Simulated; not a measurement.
CdH2 (model cell, started as CdI2 type), space group P-3m1: Raman spectrum.

Computed with an electronic-structure code: DFT PBEsol, scalar-relativistic, plane waves, PAW. Run with cutoff 420 eV, 9×9×6 k-mesh, fixed occupations. The program's warnings: field response mesh resolution. With the field response the log warns that the k mesh is coarse for the force constants too, so the frequencies may not be converged. The starting cell was built on a prototype and not taken from a measurement, so the phase need not exist.

Activity x (w_L - w)^4 (n + 1)/w, 532 nm, 300 K; modes without the macroscopic field alone. Raman lines, with heights relative to the strongest:

```csv
position (cm⁻¹),label,relative intensity
345,Eu,0.0
758,A2u,0.0
840,Eg,100
980,A1g,28
```

Q: Describe the result.

The Raman spectrum is led by the line at 840 cm⁻¹ (Eg), followed by 980 (A1g). 3 atoms give 6 optical modes at Γ; symmetry groups them and decides which can show, and 2 distinct lines are stronger than 1 % of the strongest. The crystal has an inversion centre, so only even (g) modes are Raman active.

The run (DFPT phonons and Raman tensors, PBEsol, CdH2, 3 atoms, k-mesh 9×9×6, cutoff 420 eV) took 2.6 min on 4 threads of Intel Xeon 6975P-C (Granite Rapids), shared host.

[Logs are printed without paths, hosts, clocks, repeated set-up lines and the standing remarks that a program may print on its own settings, such as how far it seeks lower states.]

[Hosts, paths, dates, database ids (printed as entryN), source tags and the programs' standing remarks are cut or masked in the printed files.]
